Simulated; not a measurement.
**Lattice dynamics of InF (model cell, started as wurtzite)**

Aim: the phonons of InF (model cell, started as wurtzite) at a cell relaxed beforehand at this level. After the zone centre comes a 3×3×1 q mesh on a 9×9×4 k mesh.

Method: DFT PBE, scalar-relativistic, plane waves, PAW.

The structure was built from a prototype and need not be the compound's stable phase.

**1. The starting structure**

The structure is hexagonal, space group P6_3mc (No. 186). Conventional cell: a = 3.642 Å, b = 3.642 Å, c = 8.930 Å, α = 90.00°, β = 90.00°, γ = 120.00°. Nearest to In lie 3 F at 2.45 Å. Nearest to F lie 3 In at 2.45 Å. Farther neighbours and most contacts between anions are not listed.

Structure file:

```cif
data_structure
_symmetry_space_group_name_H-M 'P6_3mc'
_symmetry_Int_Tables_number 186
_cell_length_a 3.6423
_cell_length_b 3.6423
_cell_length_c 8.9297
_cell_angle_alpha 90.000
_cell_angle_beta 90.000
_cell_angle_gamma 120.000
_cell_volume 102.59
loop_
_atom_site_label
_atom_site_type_symbol
_atom_site_symmetry_multiplicity
_atom_site_Wyckoff_symbol
_atom_site_fract_x
_atom_site_fract_y
_atom_site_fract_z
_atom_site_occupancy
In1 In 2 b 0.33333 0.66667 0.00813 1
F1 F 2 b 0.33333 0.66667 0.36687 1
```

**2. Zone-centre response**

The cell comes from relaxations at this level that are not shown. The zone centre comes first: it holds the modes that light can see, as far as symmetry allows. The response to a homogeneous field gives the Born charges and the dielectric tensor, and its change with displacement the Raman tensors.

Input file input.yaml:

```yaml
crystal:
  lattice:
    - [3.6423155126, -2.6045e-06, 0.0]
    - [-1.8211555007, 3.1543390647, 0.0]
    - [0.0, 0.0, 8.9296575322]
  atoms:
    - { symbol: In, position: [0.3333333333, 0.6666666667, 0.0081254377] }
    - { symbol: In, position: [0.6666666667, 0.3333333333, 0.5081254377] }
    - { symbol: F, position: [0.3333333333, 0.6666666667, 0.3668745623] }
    - { symbol: F, position: [0.6666666667, 0.3333333333, 0.8668745623] }
kpoints:
  mp_grid: { grid: [9, 9, 4] }
hamiltonian:
  xc: pbe
scf:
  occupations: { method: fixed }
output:
  eigenvalues: true
phonons:
  method: dfpt
  dielectric: true
  rigid_motions: translations
  raman: true
```

The run is started by

```bash
$ dft run input.yaml --threads 4 --pin off --max-ram 7168MiB --backend cpu --events-out ev --progress --plain --runs-dir out
```

Numbers of over 12 decimals in the logs are rounded to 6 here.

What it wrote:

```text
Engine: dft, aarch64-unknown-linux-gnu
Pseudopotentials: kind: paw
Pseudopotential: In, paw, valence charge 13, recommended cutoff 420 eV (normal), In.paw
Pseudopotential: F, paw, valence charge 7, recommended cutoff 420 eV (normal), F.paw
Functional definition: PBE
  parameter kappa = 0.804
  parameter beta = 0.066725
  exchange = pbe_x(kappa = kappa, mu = beta*pi^2/3)
  correlation = pbe_c(beta = beta)
Crystal: 4 atoms, lattice volume = 102.594 Å³
Basis set: ecut = 420 eV, 1961 PW (Γ), exchange–correlation on 50×50×120 points (8 copies of the dense FFT grid, shifted against one another)
Bands: 24, of which v1, the nominal top of the filled ones, is band 20 counted from 1 (19 counted from 0)
Symmetry: 12 space group operations
k-points: 95 of 324 (irreducible under 2 space group operations, time reversal used)
Non-local potential: In, projectors of the file, l = 0: 2, l = 1: 2, l = 2: 2, l = 3: 2
Non-local potential: F, projectors of the file, l = 0: 2, l = 1: 2, l = 2: 1
PAW form: soft (Blöchl's): semilocal exchange-correlation on the pseudo side does not see the compensation charge
PAW one-centre angular grid: In, 590 points (default); XC on 64 Gauss nodes
PAW one-centre angular grid: F, 110 points (default); XC on 64 Gauss nodes
Initial density: superposition of atomic densities (neutral atoms: chi_scale 0, normalization atom), corrected by the library's trained network
Initial wavefunctions: pseudopotential atomic-orbital guess
Functional: x = pbe(κ = 0.804, μ = 0.219515), c = pbe(β = 0.066725)
SCF iter   1: F=—  HF=-12813.073575 eV  |F-HF|=—  |Δ(HF+E_count)|=         —  Δρ=1.75e-3  dr2=3.36e-3  ethr=1.77e-3  ⟨swp⟩=4.6  Hψ=7927  notcnv=0  defer=190
preconditioner: auto → Resta (q_TF=auto, 2.332 Å⁻¹)  ε∞=3.6  [insulator: Δε(μ)=1.674 eV  Ē_g=14.435 eV  n_scr=24 (ndim 8)  ℏωp=23.2 eV  f_vac=0.172  ε∞_Penn≈3.6]
SCF iter   2: F=—  HF=-12813.074494 eV  |F-HF|=—  |Δ(HF+E_count)|=   9.19e-4  Δρ=1.06e-3  dr2=1.22e-3  ethr=8.40e-6  ⟨swp⟩=3.0  Hψ=5131  notcnv=0  defer=190
SCF iter   3: F=—  HF=-12813.075261 eV  |F-HF|=—  |Δ(HF+E_count)|=   7.67e-4  Δρ=7.81e-4  dr2=4.79e-4  ethr=3.06e-6  ⟨swp⟩=2.0  Hψ=3230  notcnv=0  defer=190
SCF iter   4: F=—  HF=-12813.075215 eV  |F-HF|=—  |Δ(HF+E_count)|=   4.55e-5  Δρ=1.87e-4  dr2=4.06e-5  ethr=1.20e-6  ⟨swp⟩=2.0  Hψ=4364  notcnv=0  defer=175
SCF iter   5: F=—  HF=-12813.075247 eV  |F-HF|=—  |Δ(HF+E_count)|=   3.16e-5  Δρ=5.94e-5  dr2=5.78e-6  ethr=1.02e-7  ⟨swp⟩=2.0  Hψ=3040  notcnv=0  defer=3
SCF iter   6: F=—  HF=-12813.075262 eV  |F-HF|=—  |Δ(HF+E_count)|=   1.51e-5  Δρ=1.80e-5  dr2=3.19e-7  ethr=1.45e-8  ⟨swp⟩=2.3  Hψ=3816  notcnv=0  defer=2
SCF iter   7: F=—  HF=-12813.075268 eV  |F-HF|=—  |Δ(HF+E_count)|=   6.21e-6  Δρ=6.80e-6  dr2=6.25e-8  ethr=7.97e-10  ⟨swp⟩=2.0  Hψ=3990  notcnv=0
SCF iter   8: F=—  HF=-12813.075268 eV  |F-HF|=—  |Δ(HF+E_count)|=   2.15e-7  Δρ=1.53e-6  dr2=1.76e-9  ethr=1.56e-10  ⟨swp⟩=3.0  Hψ=4248  notcnv=0
SCF iter   9: F=—  HF=-12813.075268 eV  |F-HF|=—  |Δ(HF+E_count)|=   2.27e-9  Δρ=3.22e-7  dr2=1.43e-10  ethr=4.41e-12  ⟨swp⟩=2.0  Hψ=3040  notcnv=0
SCF iter  10: F=-12813.075268 eV  HF=-12813.075268 eV  |F-HF|=5.46e-12  |Δ(HF+E_count)|=  2.40e-10  Δρ=8.05e-8  dr2=5.90e-12  ethr=1.00e-12  ⟨swp⟩=7.5  Hψ=13088  notcnv=0
SCF 1 converged in 10 iterations: F = -12813.075268 eV  dr2 = 5.90e-12
  greatest PAW one-centre occupation: 0.985 electrons in one spin orbital (limit 2), on the In atom at site 1 (counted from 0), in its partial waves of l = 2
NSCF: frozen V_eff on 4 k-points
DFPT response loops at Γ: preconditioner auto → none (the input reference at scf.mixing.eps_inf says where Resta's filter doesn't serve); β = 0.50; Broyden in place of MSR1
── the response to a field inside a basis, on 14×14×6 k-points: an SCF that follows is theirs, and a resumed run solves both again ──
Bands: 21, of which v1, the nominal top of the filled ones, is band 20 counted from 1 (19 counted from 0)
k-points: 168
Initial density: handed on by an earlier stage of this run
Initial wavefunctions: pseudopotential atomic-orbital guess (no wavefunctions were taken with the density)
Eigensolver: Dense (168 Hₖ)
SCF iter   1: F=—  HF=-12813.061630 eV  |F-HF|=—  |Δ(HF+E_count)|=         —  Δρ=3.42e-4  dr2=2.38e-5  ethr=1.00e-1
preconditioner: auto → Resta (q_TF=auto, 2.332 Å⁻¹)  ε∞=4.2  [insulator: Δε(μ)=1.644 eV  Ē_g=13.062 eV  n_scr=24 (ndim 8)  ℏωp=23.2 eV  f_vac=0.179  ε∞_Penn≈4.2]
SCF iter   2: F=—  HF=-12813.061630 eV  |F-HF|=—  |Δ(HF+E_count)|=   3.47e-7  Δρ=1.31e-4  dr2=9.92e-6  ethr=5.96e-8
SCF iter   3: F=—  HF=-12813.061630 eV  |F-HF|=—  |Δ(HF+E_count)|=   4.86e-7  Δρ=7.44e-5  dr2=1.06e-6  ethr=2.48e-8
SCF iter   4: F=—  HF=-12813.061631 eV  |F-HF|=—  |Δ(HF+E_count)|=   4.05e-7  Δρ=3.11e-6  dr2=9.59e-9  ethr=2.65e-9
SCF iter   5: F=—  HF=-12813.061631 eV  |F-HF|=—  |Δ(HF+E_count)|=   5.80e-9  Δρ=1.22e-6  dr2=2.21e-9  ethr=2.40e-11
SCF iter   6: F=—  HF=-12813.061631 eV  |F-HF|=—  |Δ(HF+E_count)|=   1.23e-9  Δρ=2.54e-7  dr2=1.22e-10  ethr=5.52e-12
SCF iter   7: F=-12813.061631 eV  HF=-12813.061631 eV  |F-HF|=2.00e-11  |Δ(HF+E_count)|=  2.09e-10  Δρ=6.21e-8  dr2=3.99e-12  ethr=1.00e-12
SCF 1 converged in 7 iterations: F = -12813.061631 eV  dr2 = 3.99e-12
DFPT response loops at Γ: mixed as the last ones told, above
DFPT response loops at Γ: mixed as the last ones told, above
WARN: field response: ε∞ stands inside a basis, on 14×14×6 points; the force constants stand on the 9×9×4 k-mesh, whose period is 13.53 times the interband length at k = (0.1111, 0.4444, 0.0000), direct gap 1.933 eV, under 14: take them and everything formed from them as unconverged, and compare with a denser kpoints.mp_grid
SCF converged after 10 iterations
Free energy (F): -12813.075268 eV
Harris-Foulkes:  -12813.075268 eV  (|F-HF|=5.46e-12)
Internal energy: -12813.075268 eV  (E = F + TS)
E sigma→0 (E₀):  -12813.075268 eV
Fermi energy:    3.763666 eV
--- Per-component energies (eV) ---
  E_band       = -262.893877
  E_kinetic    = 889.313090
  E_local      = -4215.997708  (includes V_loc(G=0)·N_el)
  E_nonlocal   = 879.204268
  E_hartree    = 1654.865532
  E_xc         = -590.908113
  E_vxc        = -402.754189  (∫ρ·V_xc dr)
  E_paw        = -8700.581195  (= ΣΔE_a)
  E_vpaw       = -722.394535  (= ΣTr[D̂ρ^β])
  E_aug_tail   = 0.004110  (compensation charges beyond the density's cutoff)
  E_ewald      = -2728.975253
  E_smearing   = -0.000000  (= −TS)
  E_closure    = 0.000000  (closes the sum)
  Σ components = -12813.075268   (vs F -12813.075268, Δ=0.00e0)
--- Band table (eV; the first three rows and the last of 95) ---
  k-point 0: bands = [... 16 lower, 0.2166, 0.2166, 0.7027, 2.0531, 5.4368, 7.8786, 11.7196, 12.5859]
  k-point 1: bands = [... 16 lower, 0.2131, 0.2131, 0.8977, 1.8297, 5.7583, 7.4091, 12.4007, 12.5994]
  k-point 2: bands = [... 16 lower, 0.2050, 0.2050, 1.3510, 1.3510, 6.5264, 6.5264, 12.6336, 12.6336]
  k-point 94: bands = [... 16 lower, -0.1751, -0.1751, 2.8519, 2.8519, 7.0603, 7.0603, 8.5260, 8.5260]
--- Phonons (Γ-DFPT): 4 representative perturbations + reference, on 95 of 324 k-points (Σ response iterations 14) ---
  k mesh reduced under 2 symmetry operations, with k and −k counted as one. Each operation leaves every solved perturbation unchanged. A smaller set is not considered because the run solves the response to a homogeneous field
  ASR residual: 1.711e-5 → 0.000e0 eV/Å²; symmetrization residual: 8.228e-5 eV/Å²
  ASR residual per site (eV/Å²): 1.71e-5 1.71e-5 1.17e-5 1.17e-5
  Γ frequencies (cm⁻¹): -8.86 -8.86 0.00 0.00 0.00 50.84 100.25 100.25 109.24 109.24 220.98 279.30
  ε∞ (high-frequency dielectric tensor):
        7.029680     0.000000    -0.000000
        0.000000     7.029680    -0.000000
       -0.000000    -0.000000     3.257420
  softest optical mode at Γ: -8.86 cm⁻¹; the repairs (sum rule, projections) moved no ω² at Γ by more than (3.78 cm⁻¹)²
  Born effective charges Z* (e; rows j = field, columns β = displacement):
    site 0:
         1.72280    0.00000   -0.00000
         0.00000    1.72280   -0.00000
        -0.00000   -0.00000    1.30414
    site 1:
         1.72280    0.00000   -0.00000
         0.00000    1.72280   -0.00000
        -0.00000   -0.00000    1.30414
    site 2:
        -1.72280   -0.00000   -0.00000
        -0.00000   -1.72280   -0.00000
         0.00000    0.00000   -1.30414
    site 3:
        -1.72280   -0.00000    0.00000
        -0.00000   -1.72280    0.00000
         0.00000    0.00000   -1.30414
  Z* charge neutrality: 2.177e-3 e pre-enforcement
  solved inside a basis spanned on kpoints, on 14×14×6 k-points transformed towards the longest dipole: ε∞ is read to err by 3.0e-2, Z* by 1.4e-2 e (field_mesh: kpoints solves on kpoints); Z* is corrected for what the basis lacks
  Raman tensors (in the event stream and the table raman_tensors.tsv): an entry may err by 1.2e-1 Å², one of the second-order susceptibility by 6.6e-1 pm/V (basis, points and sum rule); their sum over the sites missed zero by 5.314e-4 Å² ahead of its enforcement
  optical modes at Γ without the LO–TO term, one row a degenerate level:
      ω (cm⁻¹)  modes    IR ((D/Å)²/amu)  static Raman (Å⁴/amu)  depolarisation
         -8.86      2             0.0000                 4.2725           0.750
         50.84      1             0.0000                 0.0000               —
        100.25      2             0.0000               268.1560           0.750
        109.24      2            16.8025                10.8635           0.750
        220.98      1             4.8142               312.1254           0.012
        279.30      1             0.0000                 0.0000               —
  optical modes at Γ + LO–TO along q̂ = [1.0000, 0.0000, 0.0000]:
      ω (cm⁻¹)  modes    IR ((D/Å)²/amu)  static Raman (Å⁴/amu)  depolarisation
         -8.86      2             0.0000                 4.2725           0.750
         50.84      1             0.0000                 0.0000               —
        100.25      2             0.0000               268.1560           0.750
        109.24      1             8.4013                 5.4318           0.750
        191.78      1             8.4013                 0.0031           0.750
        220.98      1             4.8142               312.1254           0.012
        279.30      1             0.0000                 0.0000               —
  optical modes at Γ + LO–TO along q̂ = [0.0000, 1.0000, 0.0000]:
      ω (cm⁻¹)  modes    IR ((D/Å)²/amu)  static Raman (Å⁴/amu)  depolarisation
         -8.86      2             0.0000                 4.2725           0.750
         50.84      1             0.0000                 0.0000               —
        100.25      2             0.0000               268.1560           0.750
        109.24      1             8.4013                 5.4318           0.750
        191.78      1             8.4013                 0.0031           0.750
        220.98      1             4.8142               312.1254           0.012
        279.30      1             0.0000                 0.0000               —
  optical modes at Γ + LO–TO along q̂ = [0.0000, 0.0000, 1.0000]:
      ω (cm⁻¹)  modes    IR ((D/Å)²/amu)  static Raman (Å⁴/amu)  depolarisation
         -8.86      2             0.0000                 4.2725           0.750
         50.84      1             0.0000                 0.0000               —
        100.25      2             0.0000               268.1560           0.750
        109.24      2            16.8025                10.8635           0.750
        279.30      1             0.0000                 0.0000               —
        282.06      1             4.8142               643.3388           0.000
```

Elapsed: 22 min, on 4 threads of Arm Neoverse N1, shared host; peak memory 2.8 GiB; 80 min of CPU time.

Reading the cycles: dr2 is the Hartree energy of the density residual (eV), the measure of convergence; HF is the Harris–Foulkes estimate of the energy, which meets the free energy F at convergence.

Numbers from this step:

| Item | Value |
| --- | --- |
| gap on the k-mesh | 1.673 eV |
| volume per atom | 25.65 Å³ |
| sum-rule residual before enforcement | 1.71e-5 eV/Å² |
| miss of the charge sum rule | 0.002177 e |
| estimated error of the dielectric tensor | 0.03030 |
| estimated error of the Born charges | 0.01438 e |
| point group | 6mm |
| highest optical mode at the zone centre (no LO-TO term) | 279.3 cm⁻¹ |
| lowest optical zone-centre mode | -8.86 cm⁻¹ |
| mean high-frequency dielectric constant | 5.772 |
| largest Born charge (third of the trace) | 1.583 e |
| top of the zone-centre spectrum with the field | 282.1 cm⁻¹ |

Without the LO-TO term. Patterns of degenerate modes are one choice out of their space. Modes at Γ, with each element's share of the kinetic energy (negative means imaginary):

```
mode  frequency (cm⁻¹)  symmetry  In %  F %
   1              -8.9        E2    82   18
   2              -8.9        E2    82   18
   3               0.0  acoustic    86   14
   4               0.0  acoustic    86   14
   5               0.0  acoustic    86   14
   6              50.8        B1    87   13
   7             100.2        E2    18   82
   8             100.2        E2    18   82
   9             109.2        E1    14   86
  10             109.2        E1    14   86
  11             221.0        A1    14   86
  12             279.3        B1    13   87
```

Displacements in mode 6 (50.8 cm⁻¹), the largest set to 1:
```
In1  0.00  0.00  1.00
In2  0.00  0.00 -1.00
F3   0.00  0.00 -0.96
F4   0.00  0.00  0.96
```

Displacements in mode 10 (109.2 cm⁻¹), the largest set to 1:
```
In1 -0.02 -0.17  0.00
In2 -0.02 -0.17  0.00
F3   0.11  1.00  0.00
F4   0.11  1.00  0.00
```

Optical modes at the zone centre, without and with the macroscopic field of the longitudinal modes; each column is sorted by frequency, so a row need not hold one and the same mode. Modes with and without the field, by row:

```
rank among optical modes  no field (cm⁻¹)  q along (1, 0, 0) (cm⁻¹)  q along (0, 0, 1) (cm⁻¹)
                       1             -8.9                      -8.9                      -8.9
                       2             -8.9                      -8.9                      -8.9
                       3             50.8                      50.8                      50.8
                       4            100.2                     100.2                     100.2
                       5            100.2                     100.2                     100.2
                       6            109.2                     109.2                     109.2
                       7            109.2                     191.8                     109.2
                       8              221                       221                     279.3
                       9            279.3                     279.3                     282.1
```

Born charge (rows field, columns displacement) (e), principal values of the symmetric part by kind of site:

```
atom  atoms with these values    low  middle   high   mean
 In1                        2   1.30    1.72   1.72   1.58
  F3                        2  -1.72   -1.72  -1.30  -1.58
```

In full for F3:

```
-1.72  0.00  0.00
 0.00 -1.72  0.00
 0.00  0.00 -1.30
```

High-frequency dielectric tensor:

```
7.03 0.00 0.00
0.00 7.03 0.00
0.00 0.00 3.26
```

Transverse modes; imaginary modes are left out. Lines of the infrared spectrum (strongest = 100):

```
position (cm⁻¹)  label  relative intensity
             51     B1                 0.0
            100     E2                 0.0
            109     E1                 100
            221     A1                  29
            279     B1                 0.0
```

Activity x (w_L - w)^4 (n + 1)/w, 532 nm, 300 K; imaginary modes are left out; the tensors are static ones, while 532 nm light lies above the computed direct gap, where resonance would change the heights; modes without the macroscopic field alone. Lines of the Raman spectrum (strongest = 100):

```
position (cm⁻¹)  label  relative intensity
             51     B1                 0.0
            100     E2                 100
            109     E1                 3.5
            221     A1                  30
            279     B1                 0.0
```

Static second-order susceptibility (pm/V), twice the coefficient d of second-harmonic generation. Second order susceptibility, by row:

```
field along      xx      yy      zz      yz      xz  xy
          x       0       0       0       0  -21.06   0
          y       0       0       0  -21.06       0   0
          z  -21.06  -21.06  -45.84       0       0   0
```

Before it was imposed, the acoustic sum rule was missed by 1.7e-5 eV/Å² and the charge sum rule by 0.0022 e. Small misses are needed for a sound result but don't prove that mesh and cutoff are converged. The lowest optical mode is slightly imaginary, 8.9i cm⁻¹, too near zero to call.

The log warns of the k mesh: “the force constants stand on the 9×9×4 k-mesh, whose period is 13.53 times the interband length at k = (0.1111, 0.4444, 0.0000), direct gap 1.933 eV, under 14: take them and everything formed from them as unconverged”.

(Part 1 of 2 ends here.)

[Logs are printed without paths, hosts, clocks, repeated set-up lines and the standing remarks that a program may print on its own settings, such as how far it seeks lower states.]

[Hosts, paths, dates, database ids (printed as entryN), source tags and the programs' standing remarks are cut or masked in the printed files.]
